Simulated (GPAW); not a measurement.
Records of electronic-structure calculations.

### 1T-NiSe2 monolayer: simulated STM images

The cell holds 3 atoms: 2 Se and 1 Ni. Its edges and angles: a = 3.539 Å, b = 3.539 Å, c = 20.495 Å, α = 90.0°, β = 90.0°, γ = 120.0°. Vacuum lies along c.

```
method                              : GPAW, PAW setups; slab in vacuum (and 1 further level or step)
program                             : GPAW 26.7.0
settings of one run                 : mode pw, cutoff 400 eV, PBE, k mesh (9, 9), fermi-dirac smearing, smearing width 0.05 eV, nbands 160, dipole on, probe 6.8 Å, height 3 Å, vac 9 Å, STM (-1, 1) V
cost                                : 3 runs, 7 min in all on 1 thread of Arm Neoverse V2, shared host (the runs of this entry)
notes                               : This run has no spin polarisation, although Ni can carry a moment. The runs had no spin polarisation, so a magnetic state, which thin layers of d-metal atoms can have, wasn’t tested. The layer’s cell and atoms come from the relaxation; spin-orbit coupling and temperature are left out.
work function, upper and lower face : 4.977 and 4.970 eV
dipole along the normal             : -2.4e-4 e Å, near the numerical noise
corrugation at -1 V                 : 0.332 Å
corrugation at 1 V                  : 0.357 Å
```

The tip height varies by 0.33 to 0.36 Å over the cell, much the same at every bias tried. Negative sample bias images filled states, positive bias empty ones. The images are of Tersoff-Hamann type: an s-wave tip, no tip-sample forces, heights closer than in a microscope.

[Logs are printed without paths, hosts, clocks, repeated set-up lines and the standing remarks that a program may print on its own settings, such as how far it seeks lower states.]

[Hosts, paths, dates, database ids (printed as entryN), source tags and the programs' standing remarks are cut or masked in the printed files.]
